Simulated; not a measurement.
# BaGeSe3 (model cell, started as cubic perovskite with Ge in the octahedra) under biaxial strain, part 2 of 3

Aim: how strain in the plane moves the zone-centre modes, gap and dielectric response of BaGeSe3 (model cell, started as cubic perovskite with Ge in the octahedra).

DFT LDA, scalar-relativistic, plane waves, PAW.

So far. Step 3 (Relaxing to small forces for the phonons): The forces vanish by symmetry and the pressure is 0.002 GPa, within the tolerances set. The cell now holds 25.31 Å³/atom.

The structure was built from a prototype and need not be the compound's stable phase.

### 4. Modes under strain, biaxial strain 0 %

The zone-centre modes at this strain show which mode softens. No field response is asked, since the mesh shows no gap.

input.yaml reads:

```yaml
crystal:
  lattice:
    - [5.0205366935, 0.0, 0.0]
    - [0.0, 5.0205366935, 0.0]
    - [0.0, 0.0, 5.0205366935]
  atoms:
    - { symbol: Ba, position: [0.0, 0.0, 0.0] }
    - { symbol: Ge, position: [0.5, 0.5, 0.5] }
    - { symbol: Se, position: [0.5, 0.5, 0.0] }
    - { symbol: Se, position: [0.5, 0.0, 0.5] }
    - { symbol: Se, position: [0.0, 0.5, 0.5] }
kpoints:
  mp_grid: { grid: [6, 6, 6] }
hamiltonian:
  xc: lda
scf:
  occupations: { method: methfessel_paxton, width: 0.15 }
output:
  eigenvalues: true
phonons:
  method: dfpt
```

On the command line:

```bash
> dft run input.yaml --threads 8 --pin off --max-ram 14336MiB --backend cpu --events-out ev --progress --plain --runs-dir out
```

Numbers of over 12 decimals in the logs are rounded to 6 here.

What it wrote:

```text
zone centre: on kpoints.mp_grid the ground state, and the responses unless they are solved on pairs of k-points, stand on 64 of the mesh's 216 k-points, reduced under 8 symmetry operations, with k and −k counted as one. Each operation leaves every solved displacement unchanged or reverses it
[...]
Crystal: 5 atoms, lattice volume = 126.547 Å³
Basis set: ecut = 420 eV, 2517 PW (Γ), exchange–correlation on 72×72×72 points (8 copies of the dense FFT grid, shifted against one another)
Bands: 44, of which v1, the nominal top of the filled ones, is band 36 counted from 1 (35 counted from 0)
Symmetry: 48 space group operations
k-points: 64 of 216 (irreducible under 8 space group operations)
[...]
SCF iter   1: F=—  HF=-26149.210357 eV  |F-HF|=—  |Δ(HF+E_count)|=         —  Δρ=5.81e-3  dr2=3.45e-2  ethr=1.77e-3  ⟨swp⟩=9.0  Hψ=12316  notcnv=0  defer=3
[...]
SCF iter  11: F=-26149.200999 eV  HF=-26149.200999 eV  |F-HF|=0.00e0  |Δ(HF+E_count)|=  7.28e-12  S|Δr|=    0.00e0  Δρ=3.33e-8  dr2=1.57e-12  ethr=1.00e-12  ⟨swp⟩=11.3  Hψ=15451  notcnv=0
SCF 1 converged in 11 iterations: F = -26149.200999 eV  dr2 = 1.57e-12
[...]
DFPT response loops at Γ: preconditioner auto → Kerker (q_TF=auto, 2.484 Å⁻¹) (partly filled bands, converged f_vac=0.004); β = 1.00, the filter's whole step (`scf.mixing.beta` (0.50) is not read by the response loops under this deck's `scf.mixing.preconditioner`; to damp them name `kerker` or `kerker_dos`, under which they read `scf.mixing.beta`, and type it under 1.00, their step now; both keys bind the ground state too); Broyden in place of MSR1
SCF converged after 11 iterations
[...]
Free energy (F): -26149.200999 eV
[...]
Internal energy: -26149.189130 eV  (E = F + TS)
E sigma→0 (E₀):  -26149.198032 eV
Entropy (-TS):   -0.011869 eV (-2.374 meV/atom)
Fermi energy:    8.780388 eV
[...]
--- Band table (eV; the first three rows and the last of 64) ---
  k-point 0: bands = [... 32 lower, 7.8143, 7.8143, 8.4222, 8.4222, 8.4222, 11.3305, 11.3305, 12.0300, ... 4 higher]
  k-point 1: bands = [... 32 lower, 7.6191, 7.6191, 8.1534, 8.2518, 8.2518, 11.6240, 11.9231, 12.1443, ... 4 higher]
  k-point 2: bands = [... 32 lower, 7.2961, 7.2961, 7.9447, 7.9447, 8.3904, 12.2858, 12.4444, 13.1365, ... 4 higher]
  k-point 63: bands = [... 32 lower, 8.0219, 9.3096, 9.3096, 9.3096, 10.6634, 10.6634, 10.6634, 12.4787, ... 4 higher]
--- Phonons (Γ-DFPT): 4 representative perturbations + reference, on 64 of 216 k-points (Σ response iterations 12) ---
  k mesh reduced under 8 symmetry operations, with k and −k counted as one. Each operation leaves every solved displacement unchanged or reverses it
  ASR residual: 3.198e-5 → 0.000e0 eV/Å²; symmetrization residual: 9.357e-6 eV/Å²
  ASR residual per site (eV/Å²): 1.98e-5 3.20e-5 1.60e-5 1.60e-5 1.60e-5
  Γ frequencies (cm⁻¹): -71.82 -71.82 -71.82 -33.02 -33.02 -33.02 0.00 0.00 0.00 61.63 61.63 61.63 123.64 123.64 123.64
  non-analytic LO–TO correction: not included (Born effective charges unavailable; polar crystals: no LO–TO splitting at Γ)
```

Run time: 86 s. Hardware: 8 threads of Arm Neoverse N1, shared host; peak memory 1.6 GiB.

Numbers from this step:

```
sum-rule residual before enforcement                    : 3.20e-5 eV/Å²
point group                                             : m-3m
highest optical mode at the zone centre (no LO-TO term) : 123.6 cm⁻¹
lowest optical zone-centre mode                         : -71.82 cm⁻¹
```

Patterns of degenerate modes are one choice out of their space. The modes at Γ (shares of kinetic energy by element, %) (negative means imaginary):

```csv
mode,frequency (cm⁻¹),symmetry,Ba %,Ge %,Se %
1,-71.8,T1u,0,49,50
2,-71.8,T1u,0,49,50
3,-71.8,T1u,0,49,50
4,-33.0,T2u,0,0,100
5,-33.0,T2u,0,0,100
6,-33.0,T2u,0,0,100
7,0.0,acoustic,31,16,53
8,0.0,acoustic,31,16,53
9,0.0,acoustic,31,16,53
10,61.6,T1u,69,4,27
11,61.6,T1u,69,4,27
12,61.6,T1u,69,4,27
13,123.6,T1u,0,30,70
14,123.6,T1u,0,30,70
15,123.6,T1u,0,30,70
```

Displacements in mode 2 (-71.8 cm⁻¹), the largest set to 1:
```
Ba1 -0.07  0.00  0.00
Ge2  1.00  0.01 -0.04
Se3 -0.61 -0.01 -0.02
Se4 -0.61  0.00  0.03
Se5  0.42 -0.01  0.03
```

Displacements in mode 6 (-33.0 cm⁻¹), the largest set to 1:
```
Ba1  0.00  0.00  0.00
Ge2  0.00  0.00  0.00
Se3  1.00 -0.19  0.00
Se4 -1.00  0.00 -0.64
Se5  0.00  0.19  0.64
```

At this strain the lowest optical mode is imaginary, 71.8i cm⁻¹, so the energy falls along it, and the highest optical one lies at 124 cm⁻¹.

### 5. Relaxing under biaxial strain, biaxial strain -3 %

The plane of a and b is compressed by 3 % and clamped, as on a substrate, and the third edge and the atoms relax.

Changes to input.yaml since step 4:

```diff
@@ -2,4 +2,4 @@
   lattice:
-    - [5.0205366935, 0.0, 0.0]
-    - [0.0, 5.0205366935, 0.0]
+    - [4.8699205927, 0.0, 0.0]
+    - [0.0, 4.8699205927, 0.0]
     - [0.0, 0.0, 5.0205366935]
@@ -18,4 +18,9 @@
 output:
+  forces: true
+  stress: true
   eigenvalues: true
-phonons:
-  method: dfpt
+relax:
+  adjacent_minimum: "off"
+  f_tol: 0.001
+  max_steps: 60
+  cell: { stress_tol: 0.02, fix: [a, b, gamma] }
```

What it wrote:

```text
[...]
Crystal: 5 atoms, lattice volume = 119.068 Å³
Basis set: ecut = 420 eV, 2357 PW (Γ)
Bands: 44, of which v1, the nominal top of the filled ones, is band 36 counted from 1 (35 counted from 0)
Symmetry: 16 space group operations
[...]
k-points: 40 of 216
[...]
--- Relaxed structure (4 steps of the walk, 4 accepted, 1 SCFs on fresh bases) ---
[...]
cell:  # Å, volume = 121.7270 Å³
    - [4.8699205927, 0.0, 0.0]
    - [0.0, 4.8699205927, 0.0]
    - [0.0, 0.0, 5.132669]
  atoms:
    - { symbol: Ba, position: [0, 0, 0.0] }
    - { symbol: Ge, position: [0.500000, 0.500000, 0.5] }
    - { symbol: Se, position: [0.500000, 0.500000, 0.0] }
    - { symbol: Se, position: [0.500000, 0, 0.5] }
    - { symbol: Se, position: [0, 0.500000, 0.5] }
[key lines of the parts left out:]
SCF converged after 8 iterations
Free energy (F): -26149.110073 eV
Fermi energy:    9.328952 eV
P = ⅓ Tr σ = 2.6683 GPa (26.683 kbar)
```

Elapsed: 41 s, on 8 threads; peak memory 0.69 GiB.

The steps of the relaxation:

```csv
step,energy less that of the first step (eV),largest force component (eV/Å),pressure (GPa),volume (Å³)
1,0.0000,0.0000,4.17,119.07
2,-0.0177,0.0000,3.07,120.97
3,-0.0190,0.0000,2.71,121.66
4,-0.0191,0.0000,2.67,121.73
5*,-0.0195,0.0000,2.67,121.73
```

Relaxation steps marked * repeat the geometry before them on a plane-wave basis chosen anew for their cell, so energy and pressure can jump there.

Forces are held to the 16 operations that the run works with; a distortion that breaks them can't arise in this run.

```csv
"conventional cell, symmetrised",before,after,change
a (Å),4.870,4.870,-0.0 %
b (Å),4.870,4.870,-0.0 %
c (Å),5.021,5.133,+2.2 %
volume (Å³/atom),23.81,24.35,+2.2 %
```

Final coordinates:

```cif
data_structure
_symmetry_space_group_name_H-M 'P 1'
_symmetry_Int_Tables_number 1
_cell_length_a 4.8699
_cell_length_b 4.8699
_cell_length_c 5.1327
_cell_angle_alpha 90.000
_cell_angle_beta 90.000
_cell_angle_gamma 90.000
_cell_volume 121.73
loop_
_atom_site_label
_atom_site_type_symbol
_atom_site_fract_x
_atom_site_fract_y
_atom_site_fract_z
_atom_site_occupancy
Ba1 Ba 0.00000 0.00000 0.00000 1
Ge2 Ge 0.50000 0.50000 0.50000 1
Se3 Se 0.50000 0.50000 0.00000 1
Se4 Se 0.50000 0.00000 0.50000 1
Se5 Se 0.00000 0.50000 0.50000 1
```

The clamped plane carries a mean stress of 4.00 GPa, while the normal stress is relaxed to 0.00 GPa.

### 6. Modes under strain, biaxial strain -3 %

The zone-centre modes at this strain show which mode softens. No field response is asked, since the mesh shows no gap.

input.yaml, the sections that differ from step 5:

```yaml
crystal:
  lattice:
    - [4.8699205927, 0.0, 0.0]
    - [0.0, 4.8699205927, 0.0]
    - [0.0, 0.0, 5.132669392]
  atoms:
    - { symbol: Ba, position: [0.0, 0.0, 0.0] }
    - { symbol: Ge, position: [0.5, 0.5, 0.5] }
    - { symbol: Se, position: [0.5, 0.5, 0.0] }
    - { symbol: Se, position: [0.5, 0.0, 0.5] }
    - { symbol: Se, position: [0.0, 0.5, 0.5] }
output:
  eigenvalues: true
phonons:
  method: dfpt
# kpoints, hamiltonian, scf: as in step 5
# relax: removed
```

What it wrote:

```text
[...]
Crystal: 5 atoms, lattice volume = 121.727 Å³
Basis set: ecut = 420 eV, 2381 PW (Γ), exchange–correlation on 72×72×72 points (8 copies of the dense FFT grid, shifted against one another)
Bands: 44, of which v1, the nominal top of the filled ones, is band 36 counted from 1 (35 counted from 0)
Symmetry: 16 space group operations
k-points: 64 of 216 (irreducible under 8 space group operations)
[...]
k-point 1: bands = [... 32 lower, 8.1919, 8.1919, 8.7800, 8.7800, 8.8350, 12.2580, 12.2588, 12.8143, ... 4 higher]
  k-point 2: bands = [... 32 lower, 7.9584, 7.9584, 8.4848, 8.4848, 8.9682, 12.7375, 13.0995, 13.4073, ... 4 higher]
  k-point 63: bands = [... 32 lower, 8.5610, 9.8231, 9.8231, 9.9976, 10.7750, 11.5248, 11.5248, 13.1488, ... 4 higher]
[...]
ASR residual: 2.650e-5 → 0.000e0 eV/Å²; symmetrization residual: 1.255e-5 eV/Å²
  ASR residual per site (eV/Å²): 4.46e-6 1.30e-5 2.65e-5 7.71e-6 7.71e-6
[...]
[key lines of the parts left out:]
SCF converged after 15 iterations
Free energy (F): -26149.110075 eV
Fermi energy:    9.328952 eV
```

Elapsed: 3.1 min, on 8 threads; peak memory 1.5 GiB; 11 min of CPU time.

Patterns of degenerate modes are one choice out of their space. Modes at Γ, with each element's share of the kinetic energy (negative means imaginary):

```csv
mode,frequency (cm⁻¹),symmetry,Ba %,Ge %,Se %
1,-117.8,A2u,0,72,28
2,-62.9,Eu,1,38,62
3,-62.9,Eu,1,38,62
4,-14.9,B2u,0,0,100
5,0.0,acoustic,31,16,53
6,0.0,acoustic,31,16,53
7,0.0,acoustic,31,16,53
8,33.2,Eu,13,9,78
9,33.2,Eu,13,9,78
10,68.0,A2u,68,4,27
11,78.5,Eu,55,1,44
12,78.5,Eu,55,1,44
13,106.6,A2u,1,8,92
14,212.4,Eu,0,37,63
15,212.4,Eu,0,37,63
```

At this strain the lowest optical mode is imaginary, 117.8i cm⁻¹, so the energy falls along it, and the highest optical one lies at 212 cm⁻¹.

Between step 4 and this run (biaxial strain -3 %) the value for the lowest optical zone-centre mode moves from -71.8 cm⁻¹ to -118 cm⁻¹.

### 7. Relaxing under biaxial strain, biaxial strain -2 %

The plane of a and b is compressed by 2 % and clamped, as on a substrate, and the third edge and the atoms relax.

Changes to input.yaml since step 6:

```diff
@@ -2,5 +2,5 @@
   lattice:
-    - [4.8699205927, 0.0, 0.0]
-    - [0.0, 4.8699205927, 0.0]
-    - [0.0, 0.0, 5.132669392]
+    - [4.9201259597, 0.0, 0.0]
+    - [0.0, 4.9201259597, 0.0]
+    - [0.0, 0.0, 5.0205366935]
   atoms:
@@ -18,4 +18,9 @@
 output:
+  forces: true
+  stress: true
   eigenvalues: true
-phonons:
-  method: dfpt
+relax:
+  adjacent_minimum: "off"
+  f_tol: 0.001
+  max_steps: 60
+  cell: { stress_tol: 0.02, fix: [a, b, gamma] }
```

What it wrote:

```text
[...]
Crystal: 5 atoms, lattice volume = 121.535 Å³
Basis set: ecut = 420 eV, 2389 PW (Γ)
Bands: 44, of which v1, the nominal top of the filled ones, is band 36 counted from 1 (35 counted from 0)
Symmetry: 16 space group operations
[...]
k-points: 40 of 216
[...]
cell:  # Å, volume = 123.2495 Å³
    - [4.9201259597, 0.0, 0.0]
    - [0.0, 4.9201259597, 0.0]
    - [0.0, 0.0, 5.091345]
  atoms:
    - { symbol: Ba, position: [0, 0, 0.0] }
    - { symbol: Ge, position: [0.500000, 0.500000, 0.500000] }
    - { symbol: Se, position: [0.500000, 0.500000, 0.0] }
    - { symbol: Se, position: [0.500000, 0, 0.500000] }
    - { symbol: Se, position: [0, 0.500000, 0.500000] }
[key lines of the parts left out:]
SCF converged after 7 iterations
Free energy (F): -26149.161422 eV
Fermi energy:    9.153057 eV
P = ⅓ Tr σ = 1.7128 GPa (17.128 kbar)
```

It took 41 s on 8 threads; peak memory 0.69 GiB; 2.6 min of CPU time.

Relaxation path:

```csv
step,energy less that of the first step (eV),largest force component (eV/Å),pressure (GPa),volume (Å³)
1,0.0000,0.0000,2.62,121.54
2,-0.0072,0.0000,1.95,122.77
3,-0.0077,0.0000,1.73,123.22
4,-0.0077,0.0000,1.71,123.25
5*,-0.0079,0.0000,1.71,123.25
```

Relaxation steps marked * repeat the geometry before them on a plane-wave basis chosen anew for their cell, so energy and pressure can jump there.

The run keeps the 16 symmetry operations that it works with, so distortions that break them were not tested.

```csv
"conventional cell, symmetrised",before,after,change
a (Å),4.920,4.920,+0.0 %
b (Å),4.920,4.920,+0.0 %
c (Å),5.021,5.091,+1.4 %
volume (Å³/atom),24.31,24.65,+1.4 %
```

Final coordinates:

```cif
data_structure
_symmetry_space_group_name_H-M 'P 1'
_symmetry_Int_Tables_number 1
_cell_length_a 4.9201
_cell_length_b 4.9201
_cell_length_c 5.0913
_cell_angle_alpha 90.000
_cell_angle_beta 90.000
_cell_angle_gamma 90.000
_cell_volume 123.25
loop_
_atom_site_label
_atom_site_type_symbol
_atom_site_fract_x
_atom_site_fract_y
_atom_site_fract_z
_atom_site_occupancy
Ba1 Ba 0.00000 0.00000 0.00000 1
Ge2 Ge 0.50000 0.50000 0.50000 1
Se3 Se 0.50000 0.50000 0.00000 1
Se4 Se 0.50000 0.00000 0.50000 1
Se5 Se 0.00000 0.50000 0.50000 1
```

The clamped plane carries a mean stress of 2.57 GPa, while the normal stress is relaxed to 0.00 GPa.

### 8. Modes under strain, biaxial strain -2 %

The zone-centre modes at this strain show which mode softens. No field response is asked, since the mesh shows no gap.

input.yaml, the sections that differ from step 7:

```yaml
crystal:
  lattice:
    - [4.9201259597, 0.0, 0.0]
    - [0.0, 4.9201259597, 0.0]
    - [0.0, 0.0, 5.0913453266]
  atoms:
    - { symbol: Ba, position: [0.0, 0.0, 0.0] }
    - { symbol: Ge, position: [0.5, 0.5, 0.5] }
    - { symbol: Se, position: [0.5, 0.5, 0.0] }
    - { symbol: Se, position: [0.5, 0.0, 0.5] }
    - { symbol: Se, position: [0.0, 0.5, 0.5] }
output:
  eigenvalues: true
phonons:
  method: dfpt
# kpoints, hamiltonian, scf: as in step 7
# relax: removed
```

What it wrote:

```text
[...]
Crystal: 5 atoms, lattice volume = 123.249 Å³
Basis set: ecut = 420 eV, 2389 PW (Γ), exchange–correlation on 72×72×72 points (8 copies of the dense FFT grid, shifted against one another)
Bands: 44, of which v1, the nominal top of the filled ones, is band 36 counted from 1 (35 counted from 0)
Symmetry: 16 space group operations
k-points: 64 of 216 (irreducible under 8 space group operations)
[...]
k-point 1: bands = [... 32 lower, 8.0005, 8.0005, 8.6078, 8.6078, 8.6099, 12.0455, 12.1545, 12.5903, ... 4 higher]
  k-point 2: bands = [... 32 lower, 7.7357, 7.7357, 8.3086, 8.3086, 8.7798, 12.5908, 12.8809, 13.3295, ... 4 higher]
  k-point 63: bands = [... 32 lower, 8.3855, 9.6628, 9.6628, 9.7713, 10.7509, 11.2369, 11.2369, 12.9886, ... 4 higher]
[...]
ASR residual: 2.006e-5 → 0.000e0 eV/Å²; symmetrization residual: 1.611e-5 eV/Å²
  ASR residual per site (eV/Å²): 1.66e-5 1.29e-5 2.01e-5 2.00e-5 2.00e-5
[...]
[key lines of the parts left out:]
SCF converged after 14 iterations
Free energy (F): -26149.161424 eV
Fermi energy:    9.153057 eV
```

Elapsed: 2.9 min, on 8 threads; peak memory 1.6 GiB; 12 min of CPU time.

At this strain the lowest optical mode is imaginary, 100.0i cm⁻¹, so the energy falls along it, and the highest optical one lies at 181 cm⁻¹.

### 9. Relaxing under biaxial strain, biaxial strain -1 %

The plane of a and b is compressed by 1 % and clamped, as on a substrate, and the third edge and the atoms relax.

Changes to input.yaml since step 8:

```diff
@@ -2,5 +2,5 @@
   lattice:
-    - [4.9201259597, 0.0, 0.0]
-    - [0.0, 4.9201259597, 0.0]
-    - [0.0, 0.0, 5.0913453266]
+    - [4.9703313266, 0.0, 0.0]
+    - [0.0, 4.9703313266, 0.0]
+    - [0.0, 0.0, 5.0205366935]
   atoms:
@@ -18,4 +18,13 @@
 output:
+  forces: true
+  stress: true
   eigenvalues: true
-phonons:
-  method: dfpt
+  write_density: true
+  write_potential: true
+  elf: true
+  volumetric_format: npy
+relax:
+  adjacent_minimum: "off"
+  f_tol: 0.001
+  max_steps: 60
+  cell: { stress_tol: 0.02, fix: [a, b, gamma] }
```

What it wrote:

```text
[...]
Crystal: 5 atoms, lattice volume = 124.028 Å³
Basis set: ecut = 420 eV, 2469 PW (Γ)
Bands: 44, of which v1, the nominal top of the filled ones, is band 36 counted from 1 (35 counted from 0)
Symmetry: 16 space group operations
[...]
k-points: 40 of 216
[...]
--- Relaxed structure (3 steps of the walk, 3 accepted, 1 SCFs on fresh bases) ---
[...]
cell:  # Å, volume = 124.8418 Å³
    - [4.9703313266, 0.0, 0.0]
    - [0.0, 4.9703313266, 0.0]
    - [0.0, 0.0, 5.053466]
  atoms:
    - { symbol: Ba, position: [0, 0, 0.0] }
    - { symbol: Ge, position: [0.5, 0.5, 0.500000] }
    - { symbol: Se, position: [0.5, 0.5, 0.0] }
    - { symbol: Se, position: [0.5, 0, 0.500000] }
    - { symbol: Se, position: [0, 0.5, 0.500000] }
[key lines of the parts left out:]
SCF converged after 8 iterations
Free energy (F): -26149.191281 eV
Fermi energy:    8.971620 eV
P = ⅓ Tr σ = 0.8333 GPa (8.333 kbar)
```

It took 31 s on 8 threads; peak memory 0.69 GiB.

Relaxation path:

```csv
step,energy less that of the first step (eV),largest force component (eV/Å),pressure (GPa),volume (Å³)
1,0.0000,0.0000,1.23,124.03
2,-0.0016,0.0000,0.93,124.63
3,-0.0017,0.0000,0.83,124.84
4*,-0.0018,0.0000,0.83,124.84
```

Relaxation steps marked * repeat the geometry before them on a plane-wave basis chosen anew for their cell, so energy and pressure can jump there.

The run keeps the 16 symmetry operations that it works with, so distortions that break them were not tested.

```csv
"conventional cell, symmetrised",before,after,change
a (Å),4.970,4.970,+0.0 %
b (Å),4.970,4.970,+0.0 %
c (Å),5.021,5.053,+0.7 %
volume (Å³/atom),24.81,24.97,+0.7 %
```

The clamped plane carries a mean stress of 1.25 GPa, while the normal stress is relaxed to 0.01 GPa.

### 10. Modes under strain, biaxial strain -1 %

The zone-centre modes at this strain show which mode softens. No field response is asked, since the mesh shows no gap.

input.yaml, the sections that differ from step 9:

```yaml
crystal:
  lattice:
    - [4.9703313266, 0.0, 0.0]
    - [0.0, 4.9703313266, 0.0]
    - [0.0, 0.0, 5.0534658034]
  atoms:
    - { symbol: Ba, position: [0.0, 0.0, 0.0] }
    - { symbol: Ge, position: [0.5, 0.5, 0.5] }
    - { symbol: Se, position: [0.5, 0.5, 0.0] }
    - { symbol: Se, position: [0.5, 0.0, 0.5] }
    - { symbol: Se, position: [0.0, 0.5, 0.5] }
output:
  eigenvalues: true
phonons:
  method: dfpt
# kpoints, hamiltonian, scf: as in step 9
# relax: removed
```

What it wrote:

```text
[...]
Crystal: 5 atoms, lattice volume = 124.842 Å³
Basis set: ecut = 420 eV, 2485 PW (Γ), exchange–correlation on 72×72×72 points (8 copies of the dense FFT grid, shifted against one another)
Bands: 44, of which v1, the nominal top of the filled ones, is band 36 counted from 1 (35 counted from 0)
Symmetry: 16 space group operations
k-points: 64 of 216 (irreducible under 8 space group operations)
[...]
k-point 1: bands = [... 32 lower, 7.8104, 7.8104, 8.3835, 8.4334, 8.4334, 11.8358, 12.0445, 12.3680, ... 4 higher]
  k-point 2: bands = [... 32 lower, 7.5153, 7.5153, 8.1302, 8.1302, 8.5880, 12.4426, 12.6637, 13.2416, ... 4 higher]
  k-point 63: bands = [... 32 lower, 8.2073, 9.4929, 9.4929, 9.5436, 10.7164, 10.9510, 10.9510, 12.7711, ... 4 higher]
[...]
ASR residual: 1.723e-5 → 0.000e0 eV/Å²; symmetrization residual: 1.129e-5 eV/Å²
  ASR residual per site (eV/Å²): 1.02e-5 1.66e-5 1.70e-5 1.72e-5 1.72e-5
[...]
[key lines of the parts left out:]
SCF converged after 13 iterations
Free energy (F): -26149.191283 eV
Fermi energy:    8.971620 eV
```

Wall time 2.6 min (8 threads); peak memory 1.5 GiB; 12 min of CPU time.

Patterns of degenerate modes are one choice out of their space. Modes at Γ, with each element's share of the kinetic energy (negative means imaginary):

```csv
mode,frequency (cm⁻¹),symmetry,Ba %,Ge %,Se %
1,-84.1,A2u,0,58,41
2,-68.9,Eu,1,44,55
3,-68.9,Eu,1,44,55
4,-29.9,B2u,0,0,100
5,-22.4,Eu,1,2,97
6,-22.4,Eu,1,2,97
7,0.0,acoustic,31,16,53
8,0.0,acoustic,31,16,53
9,0.0,acoustic,31,16,53
10,64.4,A2u,69,4,27
11,65.9,Eu,68,3,29
12,65.9,Eu,68,3,29
13,113.6,A2u,0,21,79
14,151.5,Eu,0,34,66
15,151.5,Eu,0,34,66
```

At this strain the lowest optical mode is imaginary, 84.1i cm⁻¹, so the energy falls along it, and the highest optical one lies at 151 cm⁻¹.

Between step 4 and this run (biaxial strain -1 %) the value for the lowest optical zone-centre mode moves from -71.8 cm⁻¹ to -84.1 cm⁻¹.

(Continued in part 3 of 3.)

[Logs are printed without paths, hosts, clocks, repeated set-up lines and the standing remarks that a program may print on its own settings, such as how far it seeks lower states.]

[Hosts, paths, dates, database ids (printed as entryN), source tags and the programs' standing remarks are cut or masked in the printed files.]
